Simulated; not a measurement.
**Relaxing Ge, the end x = 1 of the diamond Si-Ge line (64 atoms)**

Aim: bring Ge, the end x = 1 of the diamond Si-Ge line (64 atoms) to a nearby minimum of the energy and see what moves.

Method: Kohn-Sham DFT, PBE, PAW (set soft_2), plane waves.

## (1) Starting point

The cell holds 64 atoms: 64 Ge. Cell: a = 11.520 Å, b = 11.520 Å, c = 11.520 Å, α = 90.0°, β = 90.0°, γ = 90.0°. It derives from Ge. Diamond Si-Ge: 64 atoms, 64 of 64 Si sites given to Ge at random, cell and internal coordinates interpolated linearly between the end members (Vegard's rule); not relaxed, displaced by a Gaussian of 0.02 Å. Lattice constants are starting values near those of PBE.

What the set-up can't give: The host structure and its lattice constant were typed by rule, without a check against the phase diagram. Only the Γ point is sampled in the main run, in a cell whose shortest periodic width is 12 Å.

## (2) Single point at the start

A single point comes first, to see the forces before anything moves.

Contents of input.yaml:

```yaml
crystal:
  lattice:
    - [11.52, 0.0, 0.0]
    - [0.0, 11.52, 0.0]
    - [0.0, 0.0, 11.52]
  atoms:
    - { symbol: Ge, position: [0.99928, 0.9999, 0.99629] }
    - { symbol: Ge, position: [0.12785, 0.12189, 0.12354] }
    - { symbol: Ge, position: [0.00087, 0.24784, 0.24816] }
    - { symbol: Ge, position: [0.12342, 0.37596, 0.37898] }
    - { symbol: Ge, position: [0.25007, 0.99806, 0.25094] }
    - { symbol: Ge, position: [0.37397, 0.12497, 0.37704] }
    - { symbol: Ge, position: [0.2487, 0.25002, 0.99848] }
    - { symbol: Ge, position: [0.37473, 0.37545, 0.12328] }
    - { symbol: Ge, position: [0.99941, 0.99959, 0.49889] }
    - { symbol: Ge, position: [0.12294, 0.12253, 0.62473] }
    - { symbol: Ge, position: [0.99953, 0.25387, 0.74577] }
    - { symbol: Ge, position: [0.1252, 0.37564, 0.87736] }
    - { symbol: Ge, position: [0.25087, 0.99853, 0.75] }
    - { symbol: Ge, position: [0.37594, 0.12446, 0.87634] }
    - { symbol: Ge, position: [0.24676, 0.25301, 0.50255] }
    - { symbol: Ge, position: [0.37442, 0.37606, 0.62508] }
    - { symbol: Ge, position: [0.99856, 0.50015, 0.00174] }
    - { symbol: Ge, position: [0.12434, 0.62435, 0.12487] }
    - { symbol: Ge, position: [0.00075, 0.75222, 0.2489] }
    - { symbol: Ge, position: [0.12588, 0.87538, 0.37177] }
    - { symbol: Ge, position: [0.24927, 0.49977, 0.24993] }
    - { symbol: Ge, position: [0.37557, 0.62146, 0.37508] }
    - { symbol: Ge, position: [0.24882, 0.7475, 0.00091] }
    - { symbol: Ge, position: [0.37628, 0.87387, 0.12646] }
    - { symbol: Ge, position: [0.99934, 0.50012, 0.49809] }
    - { symbol: Ge, position: [0.12775, 0.62038, 0.62484] }
    - { symbol: Ge, position: [0.00121, 0.74647, 0.74967] }
    - { symbol: Ge, position: [0.12487, 0.87643, 0.87717] }
    - { symbol: Ge, position: [0.2493, 0.4976, 0.75237] }
    - { symbol: Ge, position: [0.37711, 0.6242, 0.87561] }
    - { symbol: Ge, position: [0.25066, 0.75098, 0.50035] }
    - { symbol: Ge, position: [0.37744, 0.87198, 0.62681] }
    - { symbol: Ge, position: [0.50066, 0.99962, 0.00204] }
    - { symbol: Ge, position: [0.62093, 0.12702, 0.12567] }
    - { symbol: Ge, position: [0.49803, 0.25075, 0.24947] }
    - { symbol: Ge, position: [0.62949, 0.37819, 0.37577] }
    - { symbol: Ge, position: [0.74875, 0.99899, 0.24944] }
    - { symbol: Ge, position: [0.87403, 0.12343, 0.37397] }
    - { symbol: Ge, position: [0.74952, 0.2491, 0.99879] }
    - { symbol: Ge, position: [0.87339, 0.37943, 0.12244] }
    - { symbol: Ge, position: [0.49823, 0.00075, 0.49944] }
    - { symbol: Ge, position: [0.62574, 0.12639, 0.62719] }
    - { symbol: Ge, position: [0.50131, 0.24827, 0.75193] }
    - { symbol: Ge, position: [0.62194, 0.3748, 0.87414] }
    - { symbol: Ge, position: [0.74816, 0.00103, 0.74968] }
    - { symbol: Ge, position: [0.87677, 0.12243, 0.87647] }
    - { symbol: Ge, position: [0.75086, 0.25022, 0.49754] }
    - { symbol: Ge, position: [0.87456, 0.37231, 0.62138] }
    - { symbol: Ge, position: [0.50569, 0.50169, 0.00311] }
    - { symbol: Ge, position: [0.62426, 0.62621, 0.12621] }
    - { symbol: Ge, position: [0.50104, 0.75001, 0.2496] }
    - { symbol: Ge, position: [0.62141, 0.87606, 0.37574] }
    - { symbol: Ge, position: [0.75194, 0.49952, 0.25302] }
    - { symbol: Ge, position: [0.87422, 0.62282, 0.37663] }
    - { symbol: Ge, position: [0.74919, 0.74782, 0.00022] }
    - { symbol: Ge, position: [0.87631, 0.87542, 0.12586] }
    - { symbol: Ge, position: [0.50713, 0.50143, 0.50266] }
    - { symbol: Ge, position: [0.62155, 0.62563, 0.62634] }
    - { symbol: Ge, position: [0.49937, 0.74848, 0.75069] }
    - { symbol: Ge, position: [0.62445, 0.87397, 0.877] }
    - { symbol: Ge, position: [0.75232, 0.50053, 0.74921] }
    - { symbol: Ge, position: [0.87589, 0.62644, 0.87609] }
    - { symbol: Ge, position: [0.74748, 0.74941, 0.50062] }
    - { symbol: Ge, position: [0.87608, 0.87667, 0.62632] }
kpoints:
  mp_grid: { grid: [1, 1, 1] }
hamiltonian:
  xc: pbe
scf:
  occupations: { method: fermi_dirac, width: 0.025 }
output:
  forces: true
```

Command:

```console
$ dft run input.yaml --threads 4 --pin off --max-ram 8192MiB --backend cpu --events-out ev --progress --plain --runs-dir out
```

Numbers of over 12 decimals in the logs are rounded to 6 here.

Output:

```text
Engine: dft, aarch64-unknown-linux-gnu
Pseudopotentials: kind: paw
Pseudopotential: Ge, paw, valence charge 14, recommended cutoff 420 eV (normal), Ge.paw
[... 5 lines on functional and potentials left out ...]
Crystal: 64 atoms, lattice volume = 1528.824 Å³
Basis set: ecut = 420 eV, 29855 PW (Γ), exchange–correlation on 160×160×160 points (8 copies of the dense FFT grid, shifted against one another)
Bands: 512, of which v1, the nominal top of the filled ones, is band 448 counted from 1 (447 counted from 0)
Symmetry: 1 space group operations
Space group: P1 (ITA 1), of the structure as read, at distance tolerance 1.2e-4 Å
k-points: 1
[... 3 lines on functional and potentials left out ...]
Initial density: superposition of atomic densities (neutral atoms: chi_scale 0, normalization atom), corrected by the library's trained network
Initial wavefunctions: pseudopotential atomic-orbital guess
Functional: x = pbe(κ = 0.804, μ = 0.219515), c = pbe(β = 0.066725)
SCF iter   1: F=—  HF=-274870.273367 eV  |F-HF|=—  |Δ(HF+E_count)|=         —  Δρ=1.93e-3  dr2=5.84e-2  ethr=1.77e-3  ⟨swp⟩=6.0  Hψ=1805  notcnv=0
preconditioner: auto → LDOS  [metal: Δε(μ)=0.024 eV  Ē_g=21.681 eV  σ=0.025 eV  W_gap=0.24  n_scr=388 (ndim 8)  ℏωp=28.4 eV  f_vac=0.091  D(μ)=97.30/eV (n_scr^D=1020)  β→1.0]
SCF iter   2: F=—  HF=-274870.263810 eV  |F-HF|=—  |Δ(HF+E_count)|=   9.56e-3  Δρ=1.77e-3  dr2=3.97e-2  ethr=6.52e-6  ⟨swp⟩=2.0  Hψ=1063  notcnv=0  defer=47
SCF iter   3: F=—  HF=-274870.238150 eV  |F-HF|=—  |Δ(HF+E_count)|=   2.57e-2  Δρ=3.85e-4  dr2=4.40e-3  ethr=4.43e-6  ⟨swp⟩=2.0  Hψ=930  notcnv=0  defer=47
SCF iter   4: F=—  HF=-274870.238036 eV  |F-HF|=—  |Δ(HF+E_count)|=   1.13e-4  Δρ=1.66e-4  dr2=1.56e-3  ethr=4.91e-7  ⟨swp⟩=2.0  Hψ=553  notcnv=0  defer=47
SCF iter   5: F=—  HF=-274870.237897 eV  |F-HF|=—  |Δ(HF+E_count)|=   1.39e-4  Δρ=1.38e-4  dr2=8.88e-4  ethr=1.74e-7  ⟨swp⟩=2.0  Hψ=917  notcnv=0  defer=47
SCF iter   6: F=—  HF=-274870.237640 eV  |F-HF|=—  |Δ(HF+E_count)|=   2.57e-4  Δρ=5.79e-5  dr2=2.64e-4  ethr=9.91e-8  ⟨swp⟩=3.0  Hψ=1049  notcnv=0  defer=47
SCF iter   7: F=—  HF=-274870.237594 eV  |F-HF|=—  |Δ(HF+E_count)|=   4.63e-5  Δρ=2.52e-5  dr2=2.97e-5  ethr=2.94e-8  ⟨swp⟩=3.0  Hψ=918  notcnv=0  defer=47
SCF iter   8: F=—  HF=-274870.239459 eV  |F-HF|=—  |Δ(HF+E_count)|=   1.87e-3  Δρ=1.64e-5  dr2=1.34e-5  ethr=3.31e-9  ⟨swp⟩=3.0  Hψ=1049  notcnv=0  defer=47
SCF iter   9: F=—  HF=-274870.239457 eV  |F-HF|=—  |Δ(HF+E_count)|=   2.42e-6  Δρ=7.70e-6  dr2=3.94e-6  ethr=1.49e-9  ⟨swp⟩=2.0  Hψ=596  notcnv=0  defer=47
SCF iter  10: F=—  HF=-274870.239457 eV  |F-HF|=—  |Δ(HF+E_count)|=   2.12e-7  Δρ=4.30e-6  dr2=1.31e-6  ethr=4.40e-10  ⟨swp⟩=2.0  Hψ=568  notcnv=0  defer=47
SCF iter  11: F=—  HF=-274870.239457 eV  |F-HF|=—  |Δ(HF+E_count)|=   1.23e-7  Δρ=2.45e-6  dr2=5.46e-7  ethr=1.46e-10  ⟨swp⟩=2.0  Hψ=571  notcnv=0  defer=47
SCF iter  12: F=—  HF=-274870.239457 eV  |F-HF|=—  |Δ(HF+E_count)|=   8.06e-8  Δρ=1.24e-6  dr2=1.60e-7  ethr=6.09e-11  ⟨swp⟩=2.0  Hψ=568  notcnv=0  defer=47
SCF iter  13: F=-274870.239456 eV  HF=-274870.239457 eV  |F-HF|=7.10e-8  |Δ(HF+E_count)|=   9.55e-9  Δρ=8.90e-7  dr2=7.76e-8  ethr=1.12e-11  ⟨swp⟩=3.0  Hψ=1417  notcnv=0
SCF 1 converged in 13 iterations: F = -274870.239456 eV  dr2 = 7.76e-8
  greatest PAW one-centre occupation: 0.998 electrons in one spin orbital (limit 2), on the Ge atom at site 34 (counted from 0), in its partial waves of l = 2
SCF converged after 13 iterations
Free energy (F): -274870.239456 eV
Harris-Foulkes:  -274870.239457 eV  (|F-HF|=7.10e-8)
Internal energy: -274870.045583 eV  (E = F + TS)
E sigma→0 (E₀):  -274870.142520 eV
Entropy (-TS):   -0.193874 eV (-3.029 meV/atom)
Fermi energy:    7.906615 eV
--- Per-component energies (eV) ---
  E_band       = -10025.572738
  E_kinetic    = 7119.844270
  E_local      = -160660.776064  (includes V_loc(G=0)·N_el)
  E_nonlocal   = 26757.246012
  E_hartree    = 70428.421959
  E_xc         = -4828.220613
  E_vxc        = -4121.968319  (∫ρ·V_xc dr)
  E_paw        = -129243.128716  (= ΣΔE_a)
  E_vpaw       = -19976.788308  (= ΣTr[D̂ρ^β])
  E_aug_tail   = 0.023802  (compensation charges beyond the density's cutoff)
  E_ewald      = -84443.456233
  E_smearing   = -0.193874  (= −TS)
  E_closure    = -0.000000  (closes the sum)
  Σ components = -274870.239456   (vs F -274870.239456, Δ=0.00e0)
--- Forces (eV/Å), atoms counted from 1 ---
  atom   1  Ge     0.19572378    -0.11412125     0.45389212
  atom   2  Ge    -0.24896628     0.10301004     0.11238602
  atom   3  Ge    -0.02583505     0.24030666    -0.06380098
  atom   4  Ge    -0.04851247    -0.17819415    -0.50999590
  atom   5  Ge     0.31098644     0.18814807    -0.21721027
  atom   6  Ge    -0.25066658     0.22860089    -0.01639434
  atom   7  Ge     0.27800864    -0.09136222     0.03698673
  atom   8  Ge    -0.04246095     0.03472955     0.10157603
  atom   9  Ge     0.08406062    -0.06915869    -0.15932975
  atom  10  Ge     0.09799727     0.19323109     0.16282228
  atom  11  Ge     0.13739113    -0.44587624     0.39210427
  atom  12  Ge    -0.32218929    -0.07125456    -0.11910983
  atom  13  Ge     0.04378496     0.06995833    -0.05323035
  atom  14  Ge    -0.13213346    -0.06302032     0.01557575
[...]
atom  63  Ge     0.12764053     0.17046743    -0.01992272
  atom  64  Ge    -0.19113879    -0.28498208     0.02083596
  max |Σ_I F_I| component: 3.93e-6 eV/Å
```

Elapsed: 28 s, on 4 threads of Arm Neoverse V1, shared host; peak memory 2.2 GiB; 1.9 min of CPU time.

Read from the output:

```
free energy            : -274870.2395 eV
free energy per atom   : -4294.8475 eV/atom
SCF cycles             : 13
r.m.s. force component : 0.2315 eV/Å
longest force          : 0.8533 eV/Å
Fermi energy           : 7.907 eV
```

The r.m.s. force component of 0.23 eV/Å sets the starting point.

Length of the force by element:

```csv
element,coordination,atoms,mean length of the force (eV/Å),spread,least,most
Ge,all,64,0.364,0.169,0.0982,0.853
```

(Part 1 of 3 ends here.)

[Logs are printed without paths, hosts, clocks, repeated set-up lines and the standing remarks that a program may print on its own settings, such as how far it seeks lower states.]

[Hosts, paths, dates, database ids (printed as entryN), source tags and the programs' standing remarks are cut or masked in the printed files.]
